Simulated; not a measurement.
## What other settings do to the phonons of LiHIF (built on the sites of a database entry of LiHF2)

Which inputs matter for the phonons of LiHIF (built on the sites of a database entry of LiHF2), and which break the run?

Calculated with an electronic-structure code; DFT PBEsol, scalar-relativistic, plane waves, PAW.

The structure was built from a prototype and need not be the compound's stable phase.

**1. Set-up**

Symmetry: R3m, No. 160, trigonal system. Conventional cell: a = 4.225 Å, b = 4.225 Å, c = 17.375 Å, α = 90.00°, β = 90.00°, γ = 120.00°. Nearest to Li lie 3 I at 2.74 Å and 3 F at 2.79 Å. H has 1 F at 0.98 Å nearest. Nearest to F lie 1 H at 0.98 Å. I has 1 H at 2.22 Å and 3 Li at 2.74 Å nearest. Farther neighbours and most contacts between anions are not listed.

**2. Modes at Γ**

The cell comes from relaxations at this level that are not shown. The zone centre comes first: it holds the modes that light can see, as far as symmetry allows. The response to a homogeneous field gives the Born charges and the dielectric tensor, and its change with displacement the Raman tensors.

File input.yaml:

```yaml
crystal:
  lattice:
    - [2.1125765614, 1.2196984836, 5.7916167841]
    - [-2.1125765614, 1.2196984836, 5.7916167841]
    - [0.0, -2.4393914556, 5.7916179448]
  atoms:
    - { symbol: Li, position: [0.0066020205, 0.0066020205, 0.0066020205] }
    - { symbol: H, position: [0.4740983944, 0.4740983944, 0.4740983944] }
    - { symbol: F, position: [0.4175124216, 0.4175124216, 0.4175124216] }
    - { symbol: I, position: [0.6017871637, 0.6017871637, 0.6017871637] }
kpoints:
  mp_grid: { grid: [6, 6, 6] }
hamiltonian:
  xc: pbesol
scf:
  occupations: { method: fixed }
output:
  eigenvalues: true
phonons:
  method: dfpt
  dielectric: true
  rigid_motions: translations
  raman: true
```

Run with:

```bash
dft run input.yaml --threads 4 --pin off --max-ram 7168MiB --backend cpu --events-out ev --progress --plain --runs-dir out
```

Numbers of over 12 decimals in the logs are rounded to 6 here.

What it wrote:

```text
Engine: dft, aarch64-unknown-linux-gnu
Pseudopotentials: kind: paw
Pseudopotential: Li, paw, valence charge 3, recommended cutoff 420 eV (normal), Li.paw
Pseudopotential: H, paw, valence charge 1, recommended cutoff 420 eV (normal), H.paw
Pseudopotential: F, paw, valence charge 7, recommended cutoff 420 eV (normal), F.paw
Pseudopotential: I, paw, valence charge 17, recommended cutoff 420 eV (normal), I.paw
Functional definition: PBEsol
  exchange = pbesol_x
  correlation = pbesol_c
Crystal: 4 atoms, lattice volume = 89.540 Å³
Basis set: ecut = 420 eV, 1753 PW (Γ), exchange–correlation on 90×90×90 points (8 copies of the dense FFT grid, shifted against one another)
Bands: 18, of which v1, the nominal top of the filled ones, is band 14 counted from 1 (13 counted from 0)
Symmetry: 6 space group operations
k-points: 68 of 216 (irreducible under 2 space group operations, time reversal used)
Non-local potential: Li, projectors of the file, l = 0: 3, l = 1: 2, l = 2: 1
Non-local potential: H, projectors of the file, l = 0: 2, l = 1: 1
Non-local potential: F, projectors of the file, l = 0: 2, l = 1: 2, l = 2: 1
Non-local potential: I, projectors of the file, l = 0: 2, l = 1: 2, l = 2: 2, l = 3: 2
PAW form: soft (Blöchl's): semilocal exchange-correlation on the pseudo side does not see the compensation charge
PAW frozen core: F, regenerated for the run's functional, and the local potential with it (the file was generated under x = pbe(κ = 0.804, μ = 0.219515), c = pbe(β = 0.066725))
PAW frozen core: I, regenerated for the run's functional, and the local potential with it (the file was generated under x = pbe(κ = 0.804, μ = 0.219515), c = pbe(β = 0.066725))
PAW one-centre angular grid: Li, 110 points (default); XC on 64 Gauss nodes
PAW one-centre angular grid: H, 110 points (default); XC on 64 Gauss nodes
PAW one-centre angular grid: F, 110 points (default); XC on 64 Gauss nodes
PAW one-centre angular grid: I, 590 points (default); XC on 64 Gauss nodes
Initial density: superposition of atomic densities (neutral atoms: chi_scale 0, normalization atom), corrected by the library's trained network
Initial wavefunctions: pseudopotential atomic-orbital guess
Functional: x = pbesol(κ = 0.804, μ = 0.123457), c = pbesol(β = 0.046)
SCF iter   1: F=—  HF=-8453.995540 eV  |F-HF|=—  |Δ(HF+E_count)|=         —  Δρ=4.67e-3  dr2=1.33e-2  ethr=1.77e-3  ⟨swp⟩=5.4  Hψ=5870  notcnv=0  defer=123
preconditioner: auto → Resta (q_TF=auto, 2.248 Å⁻¹)  ε∞=2.7  [insulator: Δε(μ)=3.495 eV  Ē_g=11.101 eV  n_scr=22 (ndim 8)  ℏωp=14.7 eV  f_vac=0.231  ε∞_Penn≈2.7]
SCF iter   2: F=—  HF=-8453.990449 eV  |F-HF|=—  |Δ(HF+E_count)|=   5.09e-3  Δρ=1.64e-3  dr2=1.48e-3  ethr=4.74e-5  ⟨swp⟩=2.0  Hψ=2451  notcnv=0  defer=136
SCF iter   3: F=—  HF=-8453.990211 eV  |F-HF|=—  |Δ(HF+E_count)|=   2.38e-4  Δρ=6.94e-4  dr2=3.62e-4  ethr=5.28e-6  ⟨swp⟩=2.0  Hψ=1904  notcnv=0  defer=136
SCF iter   4: F=—  HF=-8453.990238 eV  |F-HF|=—  |Δ(HF+E_count)|=   2.76e-5  Δρ=1.37e-4  dr2=2.10e-5  ethr=1.29e-6  ⟨swp⟩=2.0  Hψ=1840  notcnv=0  defer=136
SCF iter   5: F=—  HF=-8453.990249 eV  |F-HF|=—  |Δ(HF+E_count)|=   1.09e-5  Δρ=4.27e-5  dr2=2.40e-6  ethr=7.51e-8  ⟨swp⟩=2.1  Hψ=1812  notcnv=0  defer=112
SCF iter   6: F=—  HF=-8453.990258 eV  |F-HF|=—  |Δ(HF+E_count)|=   8.48e-6  Δρ=1.10e-5  dr2=1.38e-7  ethr=8.59e-9  ⟨swp⟩=2.1  Hψ=1847  notcnv=0  defer=77
SCF iter   7: F=—  HF=-8453.990258 eV  |F-HF|=—  |Δ(HF+E_count)|=   3.39e-7  Δρ=2.60e-6  dr2=1.12e-8  ethr=4.94e-10  ⟨swp⟩=2.1  Hψ=1696  notcnv=0  defer=80
SCF iter   8: F=—  HF=-8453.990258 eV  |F-HF|=—  |Δ(HF+E_count)|=   3.91e-8  Δρ=6.98e-7  dr2=6.15e-10  ethr=3.98e-11  ⟨swp⟩=2.2  Hψ=1807  notcnv=0  defer=81
SCF iter   9: F=-8453.990258 eV  HF=-8453.990258 eV  |F-HF|=5.28e-11  |Δ(HF+E_count)|=   2.43e-9  Δρ=1.72e-7  dr2=3.58e-11  ethr=1.00e-12  ⟨swp⟩=11.1  Hψ=8728  notcnv=0
SCF 1 converged in 9 iterations: F = -8453.990258 eV  dr2 = 3.58e-11
  greatest PAW one-centre occupation: 0.999 electrons in one spin orbital (limit 2), on the Li atom at site 0 (counted from 0), in its partial waves of l = 0
NSCF: frozen V_eff on 5 k-points
DFPT response loops at Γ: preconditioner auto → none (the input reference at scf.mixing.eps_inf says where Resta's filter doesn't serve); β = 0.50; Broyden in place of MSR1
── the response to a field inside a basis, on 8×8×8 k-points: an SCF that follows is theirs, and a resumed run solves both again ──
Bands: 15, of which v1, the nominal top of the filled ones, is band 14 counted from 1 (13 counted from 0)
k-points: 60 of 512 (time reversal used)
Initial density: handed on by an earlier stage of this run
Initial wavefunctions: pseudopotential atomic-orbital guess (no wavefunctions were taken with the density)
Eigensolver: Dense (60 Hₖ)
SCF iter   1: F=—  HF=-8453.991126 eV  |F-HF|=—  |Δ(HF+E_count)|=         —  Δρ=3.52e-4  dr2=1.95e-5  ethr=1.00e-1
preconditioner: auto → Resta (q_TF=auto, 2.248 Å⁻¹)  ε∞=3.3  [insulator: Δε(μ)=3.528 eV  Ē_g=9.645 eV  n_scr=22 (ndim 8)  ℏωp=14.7 eV  f_vac=0.229  ε∞_Penn≈3.3]
SCF iter   2: F=—  HF=-8453.991126 eV  |F-HF|=—  |Δ(HF+E_count)|=   4.55e-7  Δρ=1.47e-4  dr2=5.28e-6  ethr=6.95e-8
SCF iter   3: F=—  HF=-8453.991127 eV  |F-HF|=—  |Δ(HF+E_count)|=   9.12e-7  Δρ=6.33e-5  dr2=6.04e-7  ethr=1.89e-8
SCF iter   4: F=—  HF=-8453.991127 eV  |F-HF|=—  |Δ(HF+E_count)|=   2.45e-7  Δρ=3.01e-6  dr2=7.89e-9  ethr=2.16e-9
SCF iter   5: F=—  HF=-8453.991127 eV  |F-HF|=—  |Δ(HF+E_count)|=   3.10e-9  Δρ=7.29e-7  dr2=5.76e-10  ethr=2.82e-11
SCF iter   6: F=-8453.991127 eV  HF=-8453.991127 eV  |F-HF|=5.09e-11  |Δ(HF+E_count)|=  3.60e-10  Δρ=1.95e-7  dr2=5.48e-11  ethr=2.06e-12
SCF 1 converged in 6 iterations: F = -8453.991127 eV  dr2 = 5.48e-11
DFPT response loops at Γ: mixed as the last ones told, above
DFPT response loops at Γ: mixed as the last ones told, above
SCF converged after 9 iterations
Free energy (F): -8453.990258 eV
Harris-Foulkes:  -8453.990258 eV  (|F-HF|=5.28e-11)
Internal energy: -8453.990258 eV  (E = F + TS)
E sigma→0 (E₀):  -8453.990258 eV
Fermi energy:    1.381978 eV
--- Per-component energies (eV) ---
  E_band       = -594.770285
  E_kinetic    = 429.072723
  E_local      = -3247.764010  (includes V_loc(G=0)·N_el)
  E_nonlocal   = -45.870306
  E_hartree    = 1510.213215
  E_xc         = -224.106960
  E_vxc        = -253.555733  (∫ρ·V_xc dr)
  E_paw        = -4951.412695  (= ΣΔE_a)
  E_vpaw       = -497.080675  (= ΣTr[D̂ρ^β])
  E_aug_tail   = 0.001016  (compensation charges beyond the density's cutoff)
  E_ewald      = -1924.577826
  E_core_change = 0.454585  (= ΣΔE_core)
  E_smearing   = -0.000000  (= −TS)
  E_closure    = -0.000000  (closes the sum)
  Σ components = -8453.990258   (vs F -8453.990258, Δ=0.00e0)
--- Band table (eV; the first three rows and the last of 68) ---
  k-point 0: bands = [... 10 lower, -2.8761, 0.0255, 1.3648, 1.3648, 4.8536, 7.1230, 8.9844, 8.9844]
  k-point 1: bands = [... 10 lower, -2.8892, 0.0560, 0.6399, 1.1887, 5.2654, 7.7785, 8.9646, 9.4494]
  k-point 2: bands = [... 10 lower, -2.9153, -0.4569, 0.1654, 0.8775, 6.0907, 7.7032, 8.2261, 9.4304]
  k-point 67: bands = [... 10 lower, -2.8814, -0.6761, 1.3820, 1.3820, 6.4677, 7.2896, 8.4436, 8.9002]
--- Phonons (Γ-DFPT): 8 representative perturbations + reference, on 68 of 216 k-points (Σ response iterations 29) ---
  k mesh reduced under 2 symmetry operations, with k and −k counted as one. Each operation leaves every solved perturbation unchanged. A smaller set is not considered because the run solves the response to a homogeneous field
  ASR residual: 1.097e-4 → 0.000e0 eV/Å²; symmetrization residual: 2.297e-4 eV/Å²
  ASR residual per site (eV/Å²): 1.75e-5 1.95e-5 2.42e-5 1.10e-4
  Γ frequencies (cm⁻¹): -58.05 -58.05 0.00 0.00 0.00 209.82 231.57 231.57 253.00 657.91 657.91 2980.25
  ε∞ (high-frequency dielectric tensor):
        2.698673     0.000000     0.000000
        0.000000     2.698673    -0.000000
        0.000000    -0.000000     2.658325
  softest optical mode at Γ: -58.05 cm⁻¹; the repairs (sum rule, projections) moved no ω² at Γ by more than (27.37 cm⁻¹)²
  Born effective charges Z* (e; rows j = field, columns β = displacement):
    site 0:
         1.15482    0.00000    0.00000
        -0.00000    1.15482   -0.00000
         0.00000   -0.00000    0.93560
    site 1:
         0.19268    0.00000    0.00000
         0.00000    0.19268    0.00000
         0.00000    0.00000    2.08421
    site 2:
        -0.49220    0.00000   -0.00000
        -0.00000   -0.49220   -0.00000
         0.00000   -0.00000   -2.01930
    site 3:
        -0.85530    0.00000    0.00000
        -0.00000   -0.85530   -0.00000
         0.00000   -0.00000   -1.00051
  Z* charge neutrality: 6.027e-4 e pre-enforcement
  solved inside a basis spanned on kpoints, on 8×8×8 k-points: ε∞ is read to err by 6.4e-3, Z* by 1.8e-2 e (field_mesh: kpoints solves on kpoints); Z* is corrected for what the basis lacks
  Raman tensors (in the event stream and the table raman_tensors.tsv): an entry may err by 1.1e-1 Å², one of the second-order susceptibility by 1.8e-2 pm/V (basis, points and sum rule); their sum over the sites missed zero by 1.193e-4 Å² ahead of its enforcement
  optical modes at Γ without the LO–TO term, one row a degenerate level:
      ω (cm⁻¹)  modes    IR ((D/Å)²/amu)  static Raman (Å⁴/amu)  depolarisation
        -58.05      2             0.9452                 4.0268           0.750
        209.82      1             2.4762                 7.5647           0.016
        231.57      2             8.2982                 5.6285           0.750
        253.00      1             1.1405                33.8067           0.048
        657.91      2             2.1771                15.4935           0.750
       2980.25      1           103.8489              1147.0503           0.544
  optical modes at Γ + LO–TO along q̂ = [1.0000, 0.0000, 0.0000]:
      ω (cm⁻¹)  modes    IR ((D/Å)²/amu)  static Raman (Å⁴/amu)  depolarisation
        -58.05      1             0.4726                 2.0134           0.750
        -30.12      1             0.1618                 1.6486           0.750
        209.82      1             2.4762                 7.5647           0.016
        231.57      1             4.1491                 2.8142           0.750
        253.00      1             1.1405                33.8067           0.048
        301.41      1             4.1990                 3.9428           0.750
        657.91      1             1.0885                 7.7468           0.750
        666.00      1             1.3494                 6.8751           0.750
       2980.25      1           103.8489              1147.0503           0.544
  optical modes at Γ + LO–TO along q̂ = [0.0000, 1.0000, 0.0000]:
      ω (cm⁻¹)  modes    IR ((D/Å)²/amu)  static Raman (Å⁴/amu)  depolarisation
        -58.05      1             0.4726                 2.0134           0.750
        -30.12      1             0.1618                 1.6486           0.750
        209.82      1             2.4762                 7.5647           0.016
        231.57      1             4.1491                 2.8142           0.750
        253.00      1             1.1405                33.8067           0.048
        301.41      1             4.1990                 3.9428           0.750
        657.91      1             1.0885                 7.7468           0.750
        666.00      1             1.3494                 6.8751           0.750
       2980.25      1           103.8489              1147.0503           0.544
  optical modes at Γ + LO–TO along q̂ = [0.0000, 0.0000, 1.0000]:
      ω (cm⁻¹)  modes    IR ((D/Å)²/amu)  static Raman (Å⁴/amu)  depolarisation
        -58.05      2             0.9452                 4.0268           0.750
        231.57      2             8.2982                 5.6285           0.750
        233.03      1             0.3505                 2.2125           0.221
        288.17      1             2.6068                33.9168           0.014
        657.91      2             2.1771                15.4935           0.750
       3132.98      1           104.5083              1035.4079           0.534
```

It took 3.4 min on 4 threads of Arm Neoverse V1, shared host; peak memory 1.4 GiB.

Numbers from this step:

```
gap on the k-mesh                                       : 3.472 eV
volume per atom                                         : 22.38 Å³
sum-rule residual before enforcement                    : 1.10e-4 eV/Å²
miss of the charge sum rule                             : 6.03e-4 e
estimated error of the dielectric tensor                : 0.006432
estimated error of the Born charges                     : 0.01777 e
point group                                             : 3m
highest optical mode at the zone centre (no LO-TO term) : 2980 cm⁻¹
lowest optical zone-centre mode                         : -58.05 cm⁻¹
mean high-frequency dielectric constant                 : 2.685
largest Born charge (third of the trace)                : 1.082 e
top of the zone-centre spectrum with the field          : 3133 cm⁻¹
```

Without the LO-TO term. Patterns of degenerate modes are one choice out of their space. The modes at Γ (shares of kinetic energy by element, %) (negative means imaginary):

| mode | frequency (cm⁻¹) | symmetry | Li % | H % | F % | I % |
| --- | --- | --- | --- | --- | --- | --- |
| 1 | -58.0 | E | 5 | 2 | 83 | 10 |
| 2 | -58.0 | E | 5 | 2 | 83 | 10 |
| 3 | 0.0 | acoustic | 5 | 1 | 12 | 82 |
| 4 | 0.0 | acoustic | 5 | 1 | 12 | 82 |
| 5 | 0.0 | acoustic | 5 | 1 | 12 | 82 |
| 6 | 209.8 | A1 | 52 | 2 | 30 | 16 |
| 7 | 231.6 | E | 91 | 0 | 2 | 7 |
| 8 | 231.6 | E | 91 | 0 | 2 | 7 |
| 9 | 253.0 | A1 | 43 | 3 | 52 | 2 |
| 10 | 657.9 | E | 0 | 97 | 3 | 0 |
| 11 | 657.9 | E | 0 | 97 | 3 | 0 |
| 12 | 2980.2 | A1 | 0 | 95 | 5 | 0 |

Displacements in mode 1 (-58.0 cm⁻¹), the largest set to 1:
```
Li1 -0.32 -0.39  0.00
H2   0.61  0.74  0.00
F3   0.83  1.00  0.00
I4  -0.11 -0.13  0.00
```

Displacements in mode 10 (657.9 cm⁻¹), the largest set to 1:
```
Li1  0.01  0.00  0.00
H2   1.00  0.00  0.00
F3  -0.04  0.00  0.00
I4   0.00  0.00  0.00
```

Before it was imposed, the acoustic sum rule was missed by 1.1e-4 eV/Å² and the charge sum rule by 6.0e-4 e. Small misses are needed for a sound result but don't prove that mesh and cutoff are converged. The lowest optical mode is imaginary, 58.0i cm⁻¹, so the energy falls along it.

[end of part 1 of 3]

[Logs are printed without paths, hosts, clocks, repeated set-up lines and the standing remarks that a program may print on its own settings, such as how far it seeks lower states.]

[Hosts, paths, dates, database ids (printed as entryN), source tags and the programs' standing remarks are cut or masked in the printed files.]
